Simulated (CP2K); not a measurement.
## Inner-shell spectrum of 5-formylpyrimidine

Aim: the absorption lines of gas-phase 5-formylpyrimidine (C K edge), atom by atom, and how they depend on functional, basis and the core-level correction.

Main program and level: CP2K 2026.2; linear-response TDDFT with core-valence separation, all-electron GAPW.

## Step 1: Set-up

Bond lengths: O1–C2 1.224 Å, C2–C3 1.462 Å, C3–C4 1.376 Å, C4–N5 1.350 Å, N5–C6 1.345 Å, C6–N7 1.344 Å, C3–C8 1.377 Å, N7–C8 1.352 Å, C2–H9 1.103 Å, C4–H10 1.086 Å, C6–H11 1.085 Å, C8–H12 1.087 Å. Angles: O1–C2–C3 121.4°, O1–C2–H9 121.6°, C3–C2–H9 117.0°, C2–C3–C4 121.5°, C2–C3–C8 122.3°, C4–C3–C8 116.2°, C3–C4–N5 123.2°, C3–C4–H10 122.1°, N5–C4–H10 114.7°, C4–N5–C6 115.8°, N5–C6–N7 125.9°, N5–C6–H11 117.1°, N7–C6–H11 117.0°, C6–N7–C8 115.9°.

## Step 2: Relaxing the start structure

The start structure is a rough guess, built from the bonding pattern.

Contents of run.inp:

```
&GLOBAL
  PROJECT mol
  RUN_TYPE GEO_OPT
  PRINT_LEVEL LOW
  PREFERRED_DIAG_LIBRARY SCALAPACK
&END GLOBAL
&MOTION
  &GEO_OPT
    OPTIMIZER BFGS
    MAX_ITER 60
    MAX_FORCE 6.0E-4
    MAX_DR 6.0E-3
    RMS_DR 3.0E-3
  &END GEO_OPT
&END MOTION
&FORCE_EVAL
  &DFT
    BASIS_SET_FILE_NAME BASIS_MOLOPT_UZH
    POTENTIAL_FILE_NAME POTENTIAL_UZH
    CHARGE 0
    &MGRID
      CUTOFF 320
      REL_CUTOFF 40
    &END MGRID
    &SCF
      EPS_SCF 1.0E-6
      MAX_SCF 60
    &END SCF
    &XC
      &XC_FUNCTIONAL PBE
      &END XC_FUNCTIONAL
    &END XC
  &END DFT
  &SUBSYS
    &CELL
      ABC 13 13 13
      PERIODIC XYZ
    &END CELL
    &TOPOLOGY
      &CENTER_COORDINATES
      &END CENTER_COORDINATES
    &END TOPOLOGY
    &COORD
      O     2.634400   -1.080100   -0.461200
      C     2.024300   -0.028800   -0.315900
      C     0.580100   -0.010200   -0.090600
      C    -0.107700    1.170800    0.072900
      N    -1.440400    1.227500    0.282700
      C    -2.077000    0.043600    0.324800
      N    -1.505700   -1.163500    0.178100
      C    -0.169900   -1.162900   -0.029400
      H     2.538500    0.946400   -0.349000
      H     0.388800    2.136200    0.042100
      H    -3.148700    0.064800    0.492400
      H     0.283400   -2.143900   -0.146900
    &END COORD
    &KIND O
      BASIS_SET TZV2P-MOLOPT-PBE-GTH-q6
      POTENTIAL GTH-PBE-q6
    &END KIND
    &KIND C
      BASIS_SET TZV2P-MOLOPT-PBE-GTH-q4
      POTENTIAL GTH-PBE-q4
    &END KIND
    &KIND N
      BASIS_SET TZV2P-MOLOPT-PBE-GTH-q5
      POTENTIAL GTH-PBE-q5
    &END KIND
    &KIND H
      BASIS_SET TZV2P-MOLOPT-PBE-GTH-q1
      POTENTIAL GTH-PBE-q1
    &END KIND
  &END SUBSYS
&END FORCE_EVAL
```

The run is started by

```sh
> OMP_NUM_THREADS=2 cp2k.psmp -i run.inp -o run.out
```

Numbers of over 12 decimals in the logs are rounded to 6 here.

The program printed:

```text
 [... set-up and first SCF ...]
    21 DIIS/Diag.  0.10E-05    1.1     0.00000092       -66.6897199722  5.54E-13
  *** SCF run converged in    21 steps ***
  Electronic density on regular grids:        -39.9999999605        0.0000000395
  Core density on regular grids:               39.9999999975       -0.0000000025
  Total charge density on r-space grids:        0.0000000370
  Total charge density g-space grids:           0.0000000370
  Overlap energy of the core charge distribution:               2.60196e-06
[...]
Total charge density on r-space grids:        0.0000000492
  Total charge density g-space grids:           0.0000000492
  Overlap energy of the core charge distribution:               2.06577e-06
  Self energy of the core charge distribution:               -163.520487
  Core Hamiltonian energy:                                     49.076727
  Hartree energy:                                              66.342425
  Exchange-correlation energy:                                -18.591038
  Total energy:                                               -66.692371
 ENERGY| Total FORCE_EVAL ( QS ) energy [hartree]            -66.692371
```

It took 3.2 min on 2 threads of Arm Neoverse V2, shared host; peak memory 1.2 GiB; 5.3 min of CPU time.

The optimisation converged. Bond lengths (Å): O1–C2 1.224, C2–C3 1.476, C3–C4 1.398, C3–C8 1.404, C4–N5 1.341, N5–C6 1.344, C6–N7 1.351, N7–C8 1.337, C–H 1.092 to 1.117.

## Step 3: C K edge, PBEh(45%), aug-cc-pVDZ

One atom of each bonding pattern is excited: C2 (bonded to C, O and H), C3 (bonded to 3 C), C4 (bonded to C, N and H) and C6 (bonded to 2 N and H). In this conformer some atoms with the same bonds differ in their surroundings; their lines aren't computed.

Contents of run.inp:

```
&GLOBAL
  PROJECT mol
  RUN_TYPE ENERGY
  PRINT_LEVEL LOW
  PREFERRED_DIAG_LIBRARY SCALAPACK
&END GLOBAL
&FORCE_EVAL
  &DFT
    BASIS_SET_FILE_NAME EMSL_BASIS_SETS
    POTENTIAL_FILE_NAME POTENTIAL
    AUTO_BASIS RI_XAS MEDIUM
    CHARGE 0
    &MGRID
      CUTOFF 300
      REL_CUTOFF 50
      NGRIDS 5
    &END MGRID
    &QS
      METHOD GAPW
    &END QS
    &POISSON
      PERIODIC NONE
      PSOLVER WAVELET
    &END POISSON
    &SCF
      SCF_GUESS ATOMIC
      EPS_SCF 1.0E-07
      MAX_SCF 60
    &END SCF
    &XC
      &XC_FUNCTIONAL
        &HYB_GGA_XC_PBEH
          _BETA 0.45
        &END HYB_GGA_XC_PBEH
      &END XC_FUNCTIONAL
      &HF
        FRACTION 0.45
        &MEMORY
          MAX_MEMORY 4800
        &END MEMORY
      &END HF
    &END XC
    &XAS_TDP
      &DONOR_STATES
        DEFINE_EXCITED BY_INDEX
        ATOM_LIST 2 3 4 6
        STATE_TYPES 1s 1s 1s 1s
        N_SEARCH 8
        LOCALIZE
      &END DONOR_STATES
      TAMM_DANCOFF T
      N_EXCITED 30
      GRID C 150 200
      &KERNEL
        RI_REGION 3
        &XC_FUNCTIONAL
          &HYB_GGA_XC_PBEH
            _BETA 0.45
          &END HYB_GGA_XC_PBEH
        &END XC_FUNCTIONAL
        &EXACT_EXCHANGE
          FRACTION 0.45
        &END EXACT_EXCHANGE
      &END KERNEL
    &END XAS_TDP
    &LOCALIZE
    &END LOCALIZE
  &END DFT
  &SUBSYS
    &CELL
      ABC 14 14 14
      PERIODIC NONE
    &END CELL
    &TOPOLOGY
      &CENTER_COORDINATES
      &END CENTER_COORDINATES
    &END TOPOLOGY
    &COORD
      O     2.655425   -1.096955   -0.449872
      C     2.024882   -0.056465   -0.316106
      C     0.567624   -0.013396   -0.088624
      C    -0.116079    1.194982    0.070826
      N    -1.439878    1.249704    0.278500
      C    -2.064920    0.060324    0.324319
      N    -1.519182   -1.167258    0.186148
      C    -0.199051   -1.187920   -0.021806
      H     2.535161    0.936582   -0.363098
      H     0.416749    2.150764    0.030137
      H    -3.144068    0.089996    0.493058
      H     0.283336   -2.160355   -0.143480
    &END COORD
    &KIND O
      BASIS_SET aug-cc-pVDZ
      POTENTIAL ALL
    &END KIND
    &KIND C
      BASIS_SET aug-cc-pVDZ
      POTENTIAL ALL
    &END KIND
    &KIND N
      BASIS_SET aug-cc-pVDZ
      POTENTIAL ALL
    &END KIND
    &KIND H
      BASIS_SET aug-cc-pVDZ
      POTENTIAL ALL
    &END KIND
  &END SUBSYS
&END FORCE_EVAL
```

The program printed:

```text
[banner, memory and clock lines left out]
 [... set-up lines ...]
 [... banner ...]
 TOTAL NUMBERS AND MAXIMUM NUMBERS
  Total number of            - Atomic kinds:                                   4
                             - Atoms:                                         12
                             - Shell sets:                                    84
                             - Shells:                                        92
                             - Primitive Cartesian functions:                164
                             - Cartesian basis functions:                    236
                             - Spherical basis functions:                    220
  Maximum angular momentum of the orbital basis functions:                     2
 SCF PARAMETERS         Density guess:                                    ATOMIC
                        max_scf:                                              60
                        max_scf_history:                                       0
                        max_diis:                                              4
                        eps_scf:                                        1.00E-07
                        eps_scf_history:                                0.00E+00
                        eps_diis:                                       1.00E-01
                        eps_eigval:                                     1.00E-05
                        level_shift [a.u.]:                             0.000000
                        Mixing method:                           DIRECT_P_MIXING
                        No outer SCF
 Extrapolation method: initial_guess
 Number of electrons:                                                         56
 Number of occupied orbitals:                                                 28
 Number of molecular orbitals:                                                28
 Number of orbital functions:                                                220
 Number of independent orbital functions:                                    220
 SCF WAVEFUNCTION OPTIMIZATION
  Step     Update method      Time    Convergence         Total energy    Change
     1 P_Mix/Diag. 0.40E+00   20.4     2.08589408      -379.6402443466 -3.80E+02
     2 P_Mix/Diag. 0.40E+00    3.7     0.93297174      -378.4162823063  1.22E+00
     3 P_Mix/Diag. 0.40E+00    3.7     0.54909016      -377.8575185394  5.59E-01
     4 P_Mix/Diag. 0.40E+00    3.7     0.32429741      -377.5877099122  2.70E-01
     5 P_Mix/Diag. 0.40E+00    3.6     0.19232582      -377.4501259158  1.38E-01
     6 P_Mix/Diag. 0.40E+00    3.7     0.11486414      -377.3766138288  7.35E-02
     7 P_Mix/Diag. 0.40E+00    3.6     0.07770130      -377.3358819446  4.07E-02
     8 DIIS/Diag.  0.17E-02    3.6     0.09969840      -377.3127107629  2.32E-02
     9 DIIS/Diag.  0.46E-03    3.7     0.00083740      -377.2799043627  3.28E-02
    10 DIIS/Diag.  0.71E-03    3.7     0.00156902      -377.2799030713  1.29E-06
    11 DIIS/Diag.  0.16E-03    3.7     0.00036488      -377.2799049804 -1.91E-06
    12 DIIS/Diag.  0.44E-04    3.7     0.00005601      -377.2799050426 -6.22E-08
    13 DIIS/Diag.  0.23E-04    3.7     0.00001598      -377.2799050440 -1.35E-09
    14 DIIS/Diag.  0.11E-04    3.7     0.00000603      -377.2799050443 -2.79E-10
    15 DIIS/Diag.  0.21E-05    3.6     0.00000519      -377.2799050443 -4.74E-11
    16 DIIS/Diag.  0.29E-06    3.6     0.00000147      -377.2799050443 -8.58E-12
    17 DIIS/Diag.  0.26E-06    3.7     0.00000019      -377.2799050443 -4.55E-13
    18 DIIS/Diag.  0.16E-06    3.7     0.00000010      -377.2799050443 -3.41E-13
    19 DIIS/Diag.  0.93E-07    3.7     0.00000007      -377.2799050443  2.84E-13
  *** SCF run converged in    19 steps ***
  Electronic density on regular grids:        -41.1206089354       14.8793910646
  Core density on regular grids:               56.0000000000       -0.0000000000
  Hard and soft densities (Lebedev):         -293.7600313343     -278.8806397180
  Total Rho_soft + Rho1_hard - Rho1_soft      -56.0000005517
  Total charge density (r-space):              -0.0000005517
  Total Rho_soft + Rho0_soft (g-space):        -0.0000006315
  Overlap energy of the core charge distribution:               7.98934e-06
  Self energy of the core charge distribution:               -319.714903
  Core Hamiltonian energy:                                    -56.332658
  Hartree energy:                                             116.068867
  Exchange-correlation energy:                                -11.404788
  Hartree-Fock Exchange energy:                               -21.910665
  GAPW| Exc from hard and soft atomic rho1:                   -17.209698
  GAPW| local Eh = 1 center integrals:                        -66.776070
  Total energy:                                              -377.279905
  !===========================================================================!
  !                              XAS TDP                                      !
  !    Starting TDDFPT driven X-rays absorption spectroscopy calculations     !
  !===========================================================================!
  # Create and initialize the XAS_TDP environment
 LOCALIZE| The spread relative to a set of orbitals is computed
 LOCALIZE| Orbitals to be localized: Those with index between          1 and        8
 LOCALIZE| Spread defined by the Berry phase operator
 LOCALIZE| Optimal unitary transformation generated by Jacobi algorithm
  XAS_TDP| Reference calculation: Restricted Closed-Shell Kohn-Sham
  XAS_TDP| Tamm-Dancoff Approximation (TDA): On
  XAS_TDP| Transition Dipole Representation: VELOCITY
  XAS_TDP| EPS_PGF_XAS: 1.0E-05 (= EPS_PGF_ORB)
  XAS_TDP| EPS_FILTER: 1.0E-10
  XAS_TDP| Radial Grid(s) Info: Kind,  na,  nr
                                   C, 150, 200
  XAS_TDP| RI Region's Radius:  3.00 Ang
  XAS_TDP| XC Kernel Functional(s) used for the kernel:
 [... set-up lines ...]
  XAS_TDP| Exact Exchange Kernel: Yes
  EXACT_EXCHANGE| Scale: 0.450
  EXACT_EXCHANGE| Potential : Coulomb
  EXACT_EXCHANGE| EPS_SCREENING: 1.0E-08
  XAS_TDP| Overlap matrix occupation:  1.00
  # Localizing core orbitals for better identification
    Spread Functional     sum_in -w_i ln(|z_in|^2)    sum_in w_i(1-|z_in|^2)
                          sum_in w_i(1-|z_in|^2)/n
    Initial Spread (Berry) :                 0.6942149750        0.6936278422
                                             0.0867034803
    Localization by iterative Jacobi rotation
    Localization  for spin   1 converged in      2 iterations
    Spread Functional     sum_in -w_i ln(|z_in|^2)    sum_in w_i(1-|z_in|^2)
                          sum_in w_i(1-|z_in|^2)/n
    Total Spread (Berry) :                   0.6874206140        0.6868441594
                                             0.0858555199
  # Diagonalize localized MOs wrt the KS matrix in the subspace of each excited
    atom for better donor state identification.
  # Assign the relevant subset of the    8  lowest energy MOs to excited atoms
                    Associated    Associated        Distance to   MO spread (Ang^2)
  Spin  MO index    atom index     atom kind    MO center (Ang)   -w_i ln(|z_ij|^2)
     1         4             2             C          8.643E-05           2.756E-02
     1         5             6             C          6.763E-05           2.756E-02
     1         6             4             C          5.763E-05           2.756E-02
     1         8             3             C          1.572E-05           2.758E-02
  # Integrating the xc kernel on the atomic grids ...
      Excited atom, natoms in RI_REGION:
                 2                    8
                 3                   11
                 4                    9
                 6                    7
  # Computing the RI 3-center Coulomb integrals ...
  # Computing the RI 3-center Exchange integrals for batch    1(/   2) of 2 atoms of kind: C
  # Start of calculations for donor state of type 1s for atom   3 of kind C
    The following localized MO(s) have been associated with the donor state(s)
    based on the overlap with the components of a minimal STO basis:
                                             Spin   MO index     overlap(sum)
                                                1          8          0.98446
    The next best overlap for spin 1 is 0.00000 for MO with index    1
    Mulliken population analysis retricted to the associated MO(s) yields:
                                                  Spin  MO index     charge
                                                     1         8      0.983
    Calculations done:
    First singlet XAS excitation energy (eV):                281.145954
  # Start of calculations for donor state of type 1s for atom   4 of kind C
    The following localized MO(s) have been associated with the donor state(s)
    based on the overlap with the components of a minimal STO basis:
                                             Spin   MO index     overlap(sum)
                                                1          6          0.98016
    The next best overlap for spin 1 is 0.00000 for MO with index    1
    Mulliken population analysis retricted to the associated MO(s) yields:
                                                  Spin  MO index     charge
                                                     1         6      0.979
    Calculations done:
    First singlet XAS excitation energy (eV):                281.338563
  # Computing the RI 3-center Exchange integrals for batch    2(/   2) of 2 atoms of kind: C
  # Start of calculations for donor state of type 1s for atom   2 of kind C
    The following localized MO(s) have been associated with the donor state(s)
    based on the overlap with the components of a minimal STO basis:
                                             Spin   MO index     overlap(sum)
                                                1          4          0.99238
    The next best overlap for spin 1 is 0.00000 for MO with index    1
    Mulliken population analysis retricted to the associated MO(s) yields:
                                                  Spin  MO index     charge
                                                     1         4      0.992
    Calculations done:
    First singlet XAS excitation energy (eV):                281.512466
  # Start of calculations for donor state of type 1s for atom   6 of kind C
    The following localized MO(s) have been associated with the donor state(s)
    based on the overlap with the components of a minimal STO basis:
                                             Spin   MO index     overlap(sum)
                                                1          5          1.00014
    The next best overlap for spin 1 is 0.00000 for MO with index    1
    Mulliken population analysis retricted to the associated MO(s) yields:
                                                  Spin  MO index     charge
                                                     1         5      1.001
    Calculations done:
    First singlet XAS excitation energy (eV):                281.680706
  !===========================================================================!
  !     End of TDDFPT driven X-rays absorption spectroscopy calculations      !
  !===========================================================================!
 ENERGY| Total FORCE_EVAL ( QS ) energy [hartree]           -377.279905
```

Wall time 1.8 min (2 threads); peak memory 2.7 GiB.

220 basis functions. The leading line of an atom is its first one with 35 % of the strongest within 2.5 eV of its lowest line over the strength cut. The first lines with a strength over 0.0015, states within 0.01 eV together:

```
                     atom  energy (eV)  states  strength, one atom
C2 (bonded to C, O and H)       281.51       1              0.0613
                                286.52       1              0.0096
                                286.88       1              0.0177
                                287.92       1              0.0020
                                288.32       1              0.0019
                                288.41       1              0.0036
                                288.94       1              0.0025
       C3 (bonded to 3 C)       281.15       1              0.0291
                                283.97       1              0.0228
                                286.46       1              0.0022
                                286.50       1              0.0018
                                286.76       1              0.0037
                                287.43       1              0.0019
                                288.01       1              0.0121
C4 (bonded to C, N and H)       281.34       1              0.0606
                                286.08       1              0.0150
                                287.14       1              0.0035
                                287.52       1              0.0017
                                287.91       1              0.0021
                                288.89       1              0.0090
                                288.99       1              0.0061
 C6 (bonded to 2 N and H)       281.68       1              0.0606
                                286.63       1              0.0058
                                286.64       1              0.0138
                                287.50       1              0.0034
                                288.00       1              0.0016
                                288.70       1              0.0021
                                288.97       1              0.0056
```

On this uncorrected scale the thresholds (GW2X ionisation energy less its shift, from the run below) lie at C2 289.2, C3 287.2, C4 288.3 and C6 288.7 eV; lines above them are discretised continuum.

Broadened with Gaussians of full width 0.5 eV, alike atoms added (oscillator strength per eV; rows of zeros left out):

```
E (eV)    sum     C2     C3     C4
280.50  0.001  0.000  0.001  0.000
280.75  0.012  0.000  0.010  0.002
281.00  0.082  0.006  0.043  0.032
281.25  0.221  0.054  0.049  0.104
281.50  0.293  0.115  0.014  0.085
281.75  0.188  0.061  0.001  0.017
282.00  0.046  0.008  0.000  0.001
282.25  0.004  0.000  0.001  0.000
282.50  0.002  0.000  0.002  0.000
282.75  0.001  0.000  0.001  0.000
283.50  0.004  0.000  0.004  0.000
283.75  0.025  0.000  0.025  0.001
284.00  0.043  0.000  0.042  0.000
284.25  0.019  0.000  0.018  0.000
284.50  0.002  0.000  0.002  0.000
285.50  0.001  0.000  0.000  0.001
285.75  0.009  0.000  0.001  0.009
286.00  0.030  0.001  0.002  0.027
286.25  0.042  0.009  0.006  0.021
286.50  0.070  0.025  0.011  0.004
286.75  0.083  0.038  0.011  0.002
287.00  0.050  0.029  0.006  0.006
287.25  0.022  0.007  0.003  0.008
287.50  0.020  0.001  0.005  0.007
287.75  0.036  0.003  0.021  0.007
288.00  0.066  0.006  0.050  0.005
288.25  0.051  0.010  0.036  0.003
288.50  0.028  0.009  0.010  0.005
288.75  0.046  0.006  0.008  0.021
289.00  0.072  0.007  0.017  0.031
289.25  0.064  0.006  0.020  0.017
289.50  0.069  0.011  0.025  0.014
289.75  0.061  0.019  0.018  0.015
290.00  0.043  0.012  0.008  0.013
290.25  0.051  0.017  0.010  0.012
290.50  0.050  0.019  0.010  0.009
290.75  0.039  0.009  0.005  0.014
291.00  0.044  0.010  0.003  0.014
```

(Part 1 of 2 ends here.)

[Banner, clock and machine lines of the logs are left out without a mark of their own.]

[Logs are printed without paths, hosts, clocks, repeated set-up lines and the standing remarks that a program may print on its own settings, such as how far it seeks lower states.]

[Hosts, paths, dates, database ids (printed as entryN), source tags and the programs' standing remarks are cut or masked in the printed files.]
